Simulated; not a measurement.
# 1T-HfS2 bilayer (AB) in a perpendicular field

Aim: how the 1T-HfS2 bilayer (AB) screens a field along its normal, and what the field does to its bands. A positive field points along +c.

Program: an electronic-structure code. Level of theory: plane-wave DFT, LDA, built-in PAW, in the first sound run; inputs show where later runs differ. Results are calculated unless marked as measured.

Most raw output is cut from this account.

## 1. The structure

The cell holds 6 atoms: 4 S and 2 Hf. Cell: a = 3.640 Å, b = 3.640 Å, c = 27.424 Å, α = 90.0°, β = 90.0°, γ = 120.0°. Regions: layer 1: 1T-HfS2, 3 atoms (2 S and 1 Hf); layer 2: 1T-HfS2, 3 atoms (2 S and 1 Hf). Vacuum lies along c.

## 2. Relaxation

The starting cell is a guess, so the in-plane lattice and the atoms are relaxed first, with the slab cut off from its images along the normal. The program lengthens the vector along the normal by itself, so c and the volume that it reports differ from the typed ones.

Contents of input.yaml:

```yaml
crystal:
  lattice:
    - [3.64, 0.0, 0.0]
    - [-1.82, 3.1523324698, 0.0]
    - [0.0, 0.0, 27.4243183815]
  atoms:
    - { symbol: S, position: [0.6666666667, 0.3333333333, 0.3281758866] }
    - { symbol: Hf, position: [0.0, 0.0, 0.3867399528] }
    - { symbol: S, position: [0.3333333333, 0.6666666667, 0.4453040189] }
    - { symbol: S, position: [0.0, 0.0, 0.5546959811] }
    - { symbol: Hf, position: [0.3333333333, 0.6666666667, 0.6132600472] }
    - { symbol: S, position: [0.6666666667, 0.3333333333, 0.6718241134] }
  periodic: [true, true, false]
kpoints:
  mp_grid: { grid: [12, 12, 1] }
hamiltonian:
  xc: lda
scf:
  occupations: { method: fermi_dirac, width: 0.05 }
  convergence: { dr2_threshold: 1.0e-09 }
relax:
  f_tol: 0.004
  max_steps: 90
  cell: {}
output:
  write_potential: true
  write_density: true
  volumetric_format: npy
```

Run with:

```sh
$ dft run input.yaml --threads 4 --pin off --max-ram 6144MiB --backend cpu --events-out ev --progress --plain --runs-dir out
```

It took 36 s on 4 threads of Arm Neoverse V2, shared host; peak memory 1 GiB; 2.3 min of CPU time.

Step by step:

```tsv
step	energy less that of the first step (eV)	largest force component (eV/Å)	volume (Å³)
1	0.0000	2.1628	489.37
2	-0.9321	0.1284	478.72
3	-0.9666	0.0157	469.33
4	-0.9666	0.0019	469.18
5*	-0.9659	0.0016	469.18
```

Relaxation steps marked * repeat the geometry before them on a plane-wave basis chosen anew for their cell, so energy and pressure can jump there.

The run keeps the 12 symmetry operations that it works with, so distortions that break them were not tested.

```tsv
cell as run	before	after	change
a (Å)	3.640	3.564	-2.1 %
b (Å)	3.640	3.564	-2.1 %
```

The atoms that moved most (Å, along periodic axes as changes of fractional coordinates times the final cell, across vacuum about the mean position):

```tsv
atom	dx	dy	dz	length
S6	0.000	0.000	-0.338	0.338
S1	0.000	0.000	0.338	0.338
Hf2	0.000	0.000	0.170	0.170
Hf5	0.000	0.000	-0.170	0.170
```

Final coordinates:

```xyz
6
Lattice="3.5641 0.0000 0.0000 -1.7821 3.0866 0.0000 0.0000 0.0000 42.6486" Properties=species:S:1:pos:R:3
S     1.7821    1.0289    9.3383
Hf    0.0000    0.0000   10.7760
S     0.0000    2.0577   12.2169
S     0.0000    0.0000   15.2074
Hf    0.0000    2.0577   16.6484
S     1.7821    1.0289   18.0860
```

The lattice constant a goes from 3.640 to 3.564 Å.

## 3. Single point, field 0

A sawtooth potential applies the field, turning back in the middle of the vacuum. With the dipole correction the typed value is the field outside the slab. The induced dipole is small, so the SCF threshold is tight.

The cell differs from the one that the last finished run ended in (c 42.649 → 26.748 Å).

Contents of input.yaml:

```yaml
crystal:
  lattice:
    - [3.5641200581, 0.0, 0.0]
    - [-1.7820600291, 3.0866185125, 0.0]
    - [0.0, 0.0, 26.747734001]
  atoms:
    - { symbol: S, position: [0.6666666667, 0.3333333333, 0.3364771012] }
    - { symbol: Hf, position: [0.0, 0.0, 0.3902261711] }
    - { symbol: S, position: [0.3333333333, 0.6666666667, 0.4440979459] }
    - { symbol: S, position: [0.0, 0.0, 0.5559020541] }
    - { symbol: Hf, position: [0.3333333333, 0.6666666667, 0.6097738289] }
    - { symbol: S, position: [0.6666666667, 0.3333333333, 0.6635228988] }
kpoints:
  mp_grid: { grid: [18, 18, 1] }
  band_path:
    path: [[0, 0, 0], [0.5, 0, 0], [0.33333333, 0.33333333, 0], [0, 0, 0]]
    npoints: 16
hamiltonian:
  xc: lda
scf:
  occupations: { method: fermi_dirac, width: 0.02585 }
  convergence: { dr2_threshold: 1.0e-10 }
efield:
  axis: 3
  dipole_correction: true
  ramp_position: 0.97
  ramp_width: 0.06
  amplitude: 0
output:
  dos: { projected: true, e_range: [-6, 5] }
  bader: true
  write_potential: true
  write_density: true
  volumetric_format: npy
  elf: true
```

The job ended after 32 s (4 threads; peak memory 0.93 GiB).

This step gave:

```yaml
dipole_along_the_normal: 7.58e-7 e·Å
gap_along_the_path: 0.8014 eV
smallest_direct_gap_along_the_path: 1.822 eV
ionisation_energy_upper_face: 6.354 eV
electron_affinity_upper_face: 5.553 eV
gap_the_smaller_of_path_and_mesh: 0.8014 eV
```

Running mean over a fixed 2.5 Å (it still follows the layers) of the planar mean; the ramp of the sawtooth is left out. Electron's electrostatic potential energy less the Fermi level against z:

z (Å), electron's electrostatic potential energy less the Fermi level (eV) and a bar from the least value:
```
      3.5       5.97 ##############################
      4.0       5.97 ##############################
      4.5       5.97 ##############################
      5.0       5.96 ##############################
      5.5       5.96 ##############################
      6.0       5.94 ##############################
      6.5       5.86 ##############################
      7.0       5.45 #############################
      7.5       3.93 ##########################
      8.0       1.63 #####################
      8.5      -0.87 ###############
      9.0      -3.74 #########
      9.5      -6.61 ###
     10.0      -7.91 
     10.5      -8.10 
     11.0      -7.77 #
     11.5      -5.97 #####
     12.0      -2.99 ###########
     12.5      -0.36 #################
     13.0       1.48 ####################
     13.5       1.87 #####################
     14.0       0.68 ###################
     14.5      -1.59 ##############
     15.0      -4.53 ########
     15.5      -7.13 ##
     16.0      -8.01 
     16.5      -8.07 
     17.0      -7.50 #
     17.5      -5.25 ######
     18.0      -2.22 #############
     18.5       0.40 ##################
     19.0       2.84 #######################
     19.5       4.86 ############################
     20.0       5.73 ##############################
     20.5       5.92 ##############################
     21.0       5.96 ##############################
     21.5       5.96 ##############################
     22.0       5.97 ##############################
     22.5       5.97 ##############################
     23.0       5.97 ##############################
     23.5       5.97 ##############################
```

The density of states has structure finer than the step of the table below, so its rows give means over 0.2 eV, whole bins alone (the curve runs from -6 to 2.41 eV). Peaks (eV: height): -4.18: 9.36, -4.04: 11.1, -3.30: 8.93, -2.97: 20.7, -2.72: 15.7, -2.36: 8.41, -1.62: 8.63.

Table of density of states by energy, zero at the Fermi level of the run, which the smearing sets inside the gap; means over each step:

```tsv
energy (eV)	density of states (states/eV a cell)
-5.8	0
-5.6	0.495
-5.4	1.58
-5.2	2.17
-5.0	2.87
-4.8	4.02
-4.6	4.07
-4.4	2.39
-4.2	6.42
-4.0	8.68
-3.8	5.96
-3.6	2.87
-3.4	4.71
-3.2	8.06
-3.0	12.9
-2.8	5.65
-2.6	6.63
-2.4	4.26
-2.2	3.77
-2.0	4.55
-1.8	6.01
-1.6	7.12
-1.4	4.36
-1.2	4.41
-1.0	2.76
-0.8	2.57
-0.6	0.948
-0.4	0.124
-0.2	0
0.0	0
0.2	0
0.4	0.247
0.6	1.05
0.8	1.97
1.0	2.31
1.2	2.61
1.4	3.56
1.6	4.37
1.8	2.79
2.0	2.78
2.2	2.73
```

Projected DOS per atom over height of the atomic layer and energy from the Fermi level. Layers: S Hf S S Hf S from below.

Values in states/eV, 22 rows by 6 columns, each cell a mean:
```
0.16 0.92 0.15 0.15 0.92 0.16
0.14 1.05 0.14 0.14 1.05 0.14
0.20 1.54 0.20 0.20 1.54 0.20
0.15 0.88 0.15 0.15 0.88 0.15
0.11 0.55 0.09 0.09 0.55 0.11
0.02 0.08 0.01 0.01 0.08 0.02
0.00 0.00 0.00 0.00 0.00 0.00
0.06 0.01 0.06 0.06 0.01 0.06
0.47 0.07 0.48 0.48 0.07 0.47
0.90 0.16 0.95 0.95 0.16 0.90
1.44 0.30 1.46 1.46 0.30 1.44
1.01 0.29 1.06 1.06 0.29 1.01
0.75 0.36 0.88 0.88 0.36 0.75
1.40 0.78 1.10 1.10 0.78 1.40
1.83 1.68 1.69 1.69 1.68 1.83
0.69 0.55 0.60 0.60 0.55 0.69
1.40 0.81 1.28 1.28 0.81 1.40
0.79 0.64 0.88 0.88 0.64 0.79
0.58 0.62 0.78 0.78 0.62 0.58
0.40 0.48 0.47 0.47 0.48 0.40
0.19 0.26 0.22 0.22 0.26 0.19
0.00 0.01 0.01 0.01 0.01 0.00
```
Columns: height of the atomic layer (Å) from 9 to 17.7 (not evenly spaced); rows upwards: energy from the Fermi level (eV) from -5.96 to 2.41.

The electronic bands at the labelled points (eV, zero at the Fermi level of the run, which the smearing sets inside the gap):

```tsv
point	band 35	band 36	band 37	band 38	band 39	band 40	band 41	band 42
Γ	-0.47	-0.47	-0.39	-0.39	1.43	1.43	1.45	1.45
halfway	-1.46	-1.36	-1.14	-0.97	0.89	1.12	2.80	2.86
M	-1.94	-1.74	-1.59	-1.45	0.41	0.70	3.69	3.70
halfway	-2.45	-2.38	-2.12	-1.74	1.32	1.61	3.37	3.42
K	-2.48	-2.45	-2.10	-2.10	2.24	2.24	2.98	3.11
halfway	-2.24	-2.08	-1.09	-1.07	1.73	1.78	1.98	2.25
Γ	-0.47	-0.47	-0.39	-0.39	1.43	1.43	1.45	1.45
```

ELF in the ca plane at fractional y = 0.000, with atoms of Hf and S within 0.2 Å of it. It is the smooth field of the valence electrons, not physical close to the nuclei.

Values, 5 rows by 16 columns, each cell a mean:
```
0.00 0.00 0.00 0.00 0.00 0.01 0.08 0.17 0.61 0.56 0.16 0.09 0.79 0.60 0.58 0.14
0.00 0.00 0.00 0.00 0.00 0.05 0.41 0.65 0.27 0.30 0.65 0.23 0.38 0.63 0.22 0.31
0.00 0.00 0.00 0.00 0.00 0.10 0.58 0.78 0.42 0.47 0.78 0.36 0.08 0.21 0.12 0.39
0.00 0.00 0.00 0.00 0.00 0.03 0.30 0.52 0.30 0.30 0.52 0.16 0.53 0.76 0.32 0.26
0.00 0.00 0.00 0.00 0.00 0.00 0.04 0.10 0.69 0.64 0.09 0.10 0.82 0.42 0.63 0.12
```
Columns run along c (16.0 Å, from fractional 0.06 to 0.66 of the cell), rows up along a (3.6 Å). Atoms in or near the plane, at fractional coordinates: Hf at (0.39, 0.00), S at (0.56, 0.00).

Valence density in the ca plane at fractional y = 0.000, with atoms of Hf and S within 0.2 Å of it. It is the smooth field of the valence electrons, not physical close to the nuclei.

Values in e/Å³, 5 rows by 16 columns, each cell a mean:
```
 0  0  0  0  0  0  0  0  8  6  0  0  0  1  0  0
 0  0  0  0  0  0  0  0  0  0  0  0  0  0  0  0
 0  0  0  0  0  0  0  0  0  0  0  0  0  0  0  0
 0  0  0  0  0  0  0  0  1  1  0  0  0  1  0  0
 0  0  0  0  0  0  0  0 12  9  0  0  1  1  0  0
```
Columns run along c (16.0 Å, from fractional 0.06 to 0.66 of the cell), rows up along a (3.6 Å). Atoms in or near the plane, at fractional coordinates: Hf at (0.39, 0.00), S at (0.56, 0.00).

Electrostatic potential energy in the ca plane at fractional y = 0.000, with atoms of Hf and S within 0.2 Å of it. With pseudopotentials it is smooth inside the atoms' cores, unlike the true potential.

Values in eV, 5 rows by 16 columns, each cell a mean:
```
  7   7   7   7   7   7   6   0 -29 -27   1   6  -7 -30  -3   3
  7   7   7   7   7   7   6   1  -5  -5   2   6   5  -1  -4  -2
  7   7   7   7   7   7   5   0   1   1   0   5   6   3  -8  -5
  7   7   7   7   7   7   6   2 -12 -10   2   6   3  -7  -2   0
  7   7   7   7   7   7   6   0 -32 -30   1   6 -10 -33  -4   4
```
Columns run along c (16.0 Å, from fractional 0.06 to 0.66 of the cell; values clipped at the 3rd and 97th percentile), rows up along a (3.6 Å). Atoms in or near the plane, at fractional coordinates: Hf at (0.39, 0.00), S at (0.56, 0.00).

The gap is 0.80 eV, with the valence edge 6.35 eV and the conduction edge 5.55 eV under the upper vacuum level. Spin-orbit coupling, left out in this run, matters for the bands of elements this heavy.

## 4. Atoms held, field 0.05 V/Å

input.yaml, as its differences from that of step 3:

```diff
@@ -27,6 +27,4 @@
   ramp_width: 0.06
-  amplitude: 0
+  amplitude: 0.05
 output:
-  dos: { projected: true, e_range: [-6, 5] }
-  bader: true
   write_potential: true
@@ -34,2 +32 @@
   volumetric_format: npy
-  elf: true
```

The job ended after 22 s (4 threads; peak memory 0.88 GiB).

The dipole is 0.0291 e·Å, and the gap 0.791 eV.

## 5. Atoms held, field -0.05 V/Å

input.yaml, as its differences from that of step 4:

```diff
@@ -27,3 +27,3 @@
   ramp_width: 0.06
-  amplitude: 0.05
+  amplitude: -0.05
 output:
```

It took 22 s on 4 threads; peak memory 0.88 GiB.

The dipole is -0.0291 e·Å, and the gap 0.791 eV.

## 6. Atoms held, field 0.1 V/Å

input.yaml, as its differences from that of step 5:

```diff
@@ -27,3 +27,3 @@
   ramp_width: 0.06
-  amplitude: -0.05
+  amplitude: 0.1
 output:
```

It took 23 s on 4 threads; peak memory 0.88 GiB.

The dipole is 0.0581 e·Å, and the gap 0.765 eV.

## 7. Single point, field 0.2 V/Å

input.yaml, as its differences from that of step 6:

```diff
@@ -27,3 +27,3 @@
   ramp_width: 0.06
-  amplitude: 0.1
+  amplitude: 0.2
 output:
```

The job ended after 24 s (4 threads; peak memory 0.88 GiB; 93 s of CPU time).

The dipole is 0.116 e·Å, and the gap 0.693 eV.

## 8. Single point, field 0.3 V/Å

input.yaml, as its differences from that of step 7:

```diff
@@ -27,4 +27,6 @@
   ramp_width: 0.06
-  amplitude: 0.2
+  amplitude: 0.3
 output:
+  dos: { projected: true, e_range: [-6, 5] }
+  bader: true
   write_potential: true
@@ -32 +34,2 @@
   volumetric_format: npy
+  elf: true
```

Run time: 33 s. Hardware: 4 threads; peak memory 0.92 GiB; 2.2 min of CPU time.

The dipole is 0.174 e·Å, and the gap 0.607 eV.

## 9. Response, atoms held

This step: plane-wave DFT, LDA, built-in PAW; response to a field along the normal, atoms held.

The dipoles give the slope, and the difference of two potentials shows where the field is screened.

Numbers from this step:

| Property | Result |
| --- | --- |
| equivalent conductor thickness p/(ε₀AE) | 9.560 Å |
| distance between the outer atoms | 8.748 Å |

The dipole of the cell by applied field:

```tsv
applied field (V/Å)	dipole of the cell (e·Å)
-0.050	-0.0291
0.000	7.6e-7
0.050	0.0291
0.100	0.0581
0.200	0.116
0.300	0.174
```

Local field over the applied field, running mean. From the potentials at -0.05 and 0.05 V/Å; running mean over 2.5 Å. Table of local field over applied field by z:

```tsv
z (Å)	local field over applied field
4.5	0.999
5.0	0.998
5.5	0.993
6.0	0.977
6.5	0.934
7.0	0.838
7.5	0.684
8.0	0.507
8.5	0.331
9.0	0.187
9.5	0.0990
10.0	0.0656
10.5	0.0574
11.0	0.0660
11.5	0.102
12.0	0.175
12.5	0.265
13.0	0.326
13.5	0.337
14.0	0.302
14.5	0.220
15.0	0.134
15.5	0.0793
16.0	0.0595
16.5	0.0594
17.0	0.0778
17.5	0.136
18.0	0.254
18.5	0.418
19.0	0.597
19.5	0.767
20.0	0.894
20.5	0.961
21.0	0.987
21.5	0.996
22.0	0.999
22.5	1.000
```

Electrons, planar mean, per unit field. The induced electron density by z:

z (Å), induced electron density (e/Å³ per V/Å) and a bar from the least value:
```
      4.5    0.00000 ###############
      5.0    0.00001 ###############
      5.5    0.00003 ###############
      6.0    0.00010 ###############
      6.5    0.00031 ################
      7.0    0.00090 ###################
      7.5    0.00218 ########################
      8.0    0.00366 ##############################
      8.5    0.00265 ##########################
      9.0    0.00058 #################
      9.5    0.00026 ################
     10.0   -0.00053 #############
     10.5    0.00008 ###############
     11.0    0.00049 #################
     11.5   -0.00030 ##############
     12.0   -0.00071 ############
     12.5   -0.00260 ####
     13.0   -0.00185 #######
     13.5    0.00066 ##################
     14.0    0.00263 ##########################
     14.5    0.00168 ######################
     15.0    0.00039 #################
     15.5   -0.00009 ###############
     16.0   -0.00038 #############
     16.5    0.00024 ################
     17.0    0.00029 ################
     17.5   -0.00053 #############
     18.0   -0.00126 ##########
     18.5   -0.00361 
     19.0   -0.00301 ##
     19.5   -0.00144 #########
     20.0   -0.00053 #############
     20.5   -0.00017 ##############
     21.0   -0.00005 ###############
     21.5   -0.00002 ###############
     22.0    0.00000 ###############
     22.5    0.00000 ###############
```

The smaller of the gaps on the path and on the k-mesh, counted as 0 under 0.03 eV. Gap against applied field:

```tsv
applied field (V/Å)	gap (eV)
-0.050	0.791
0.000	0.801
0.050	0.791
0.100	0.765
0.200	0.693
0.300	0.607
```

By hand: between -0.05 and 0.05 V/Å the dipole changes by 0.05811 e·Å, a slope of 0.5811 e·Å²/V. A perfect conductor of thickness t has p = ε₀AEt, so t = 180.95 × 0.5811 / 11.001 = 9.56 Å (e/ε₀ = 180.95 V·Å, A in Å²).

The induced dipole is that of a conductor 9.56 Å thick.

## 10. Same geometry, cutoff 420 eV, functional LDA

This step: plane-wave DFT, LDA, built-in PAW.

The geometry is kept and the functional is LDA; other changes against the main runs: SCF threshold 1.0e-10 → 1.0e-09 eV and k-mesh 18×18×1 → 6×6×1.

input.yaml, the sections that differ from step 8:

```yaml
kpoints:
  mp_grid: { grid: [6, 6, 1] }
scf:
  occupations: { method: fermi_dirac, width: 0.02585 }
  convergence: { dr2_threshold: 1.0e-09 }
efield:
  axis: 3
  dipole_correction: true
  ramp_position: 0.97
  ramp_width: 0.06
  amplitude: 0.1
output:
  write_potential: true
  write_density: true
  volumetric_format: npy
# crystal, hamiltonian: as in step 8
```

Elapsed: 3.3 s, on 4 threads; peak memory 0.59 GiB; 12 s of CPU time.

This step gave:

```
dipole along the normal : 0.05818 e·Å
```

The dipole is 0.0582 e·Å.

## 11. Same geometry, cutoff 420 eV, functional LDA (run 2)

The same run in the opposite field.

input.yaml, as its differences from that of step 10:

```diff
@@ -24,3 +24,3 @@
   ramp_width: 0.06
-  amplitude: 0.1
+  amplitude: -0.1
 output:
```

Elapsed: 3.1 s, on 4 threads; peak memory 0.58 GiB.

The dipole is -0.0582 e·Å.

## 12. Response at this level

This step: plane-wave DFT, LDA, built-in PAW; response to a field along the normal, atoms held.

The two signs of the field give the slope at this level.

This step gave:

```
equivalent conductor thickness p/(ε₀AE) : 9.569 Å
```

The induced dipole is that of a conductor 9.57 Å thick.

## 13. Same geometry, cutoff 420 eV, functional PBE

This step: plane-wave DFT, PBE, built-in PAW.

The geometry is kept and the functional is PBE; other changes against the main runs: SCF threshold 1.0e-10 → 1.0e-09 eV and k-mesh 18×18×1 → 6×6×1.

input.yaml, as its differences from that of step 11:

```diff
@@ -15,3 +15,3 @@
 hamiltonian:
-  xc: lda
+  xc: pbe
 scf:
@@ -24,3 +24,3 @@
   ramp_width: 0.06
-  amplitude: -0.1
+  amplitude: 0.1
 output:
```

Elapsed: 3.1 s, on 4 threads; peak memory 0.59 GiB; 12 s of CPU time.

The dipole is 0.0576 e·Å.

## 14. Same geometry, cutoff 420 eV, functional PBE (run 2)

input.yaml, as its differences from that of step 13:

```diff
@@ -24,3 +24,3 @@
   ramp_width: 0.06
-  amplitude: 0.1
+  amplitude: -0.1
 output:
```

Elapsed: 3.1 s, on 4 threads; peak memory 0.6 GiB; 12 s of CPU time.

The dipole is -0.0576 e·Å.

## 15. Response at this level

This step: plane-wave DFT, PBE, built-in PAW; response to a field along the normal, atoms held.

The induced dipole is that of a conductor 9.48 Å thick.

## 16. Same geometry, cutoff 500 eV, functional r2SCAN

This step: plane-wave DFT, r2SCAN, built-in PAW.

The geometry is kept and the functional is r2SCAN; other changes against the main runs: SCF threshold 1.0e-10 → 1.0e-09 eV, cutoff 420 → 500 and k-mesh 18×18×1 → 6×6×1.

input.yaml, as its differences from that of step 14:

```diff
@@ -15,3 +15,3 @@
 hamiltonian:
-  xc: pbe
+  xc: r2scan
 scf:
@@ -24,3 +24,3 @@
   ramp_width: 0.06
-  amplitude: -0.1
+  amplitude: 0.1
 output:
```

It took 7.4 s on 4 threads; peak memory 1.1 GiB; 28 s of CPU time.

The dipole is 0.0568 e·Å.

(Part 1 of 2 ends here.)

[Logs are printed without paths, hosts, clocks, repeated set-up lines and the standing remarks that a program may print on its own settings, such as how far it seeks lower states.]

[Hosts, paths, dates, database ids (printed as entryN), source tags and the programs' standing remarks are cut or masked in the printed files.]

[Maps of the electrostatic potential energy from the program leave out the sawtooth potential of an applied field or a dipole correction, so their vacuum need not be flat; planar profiles and work functions include it.]
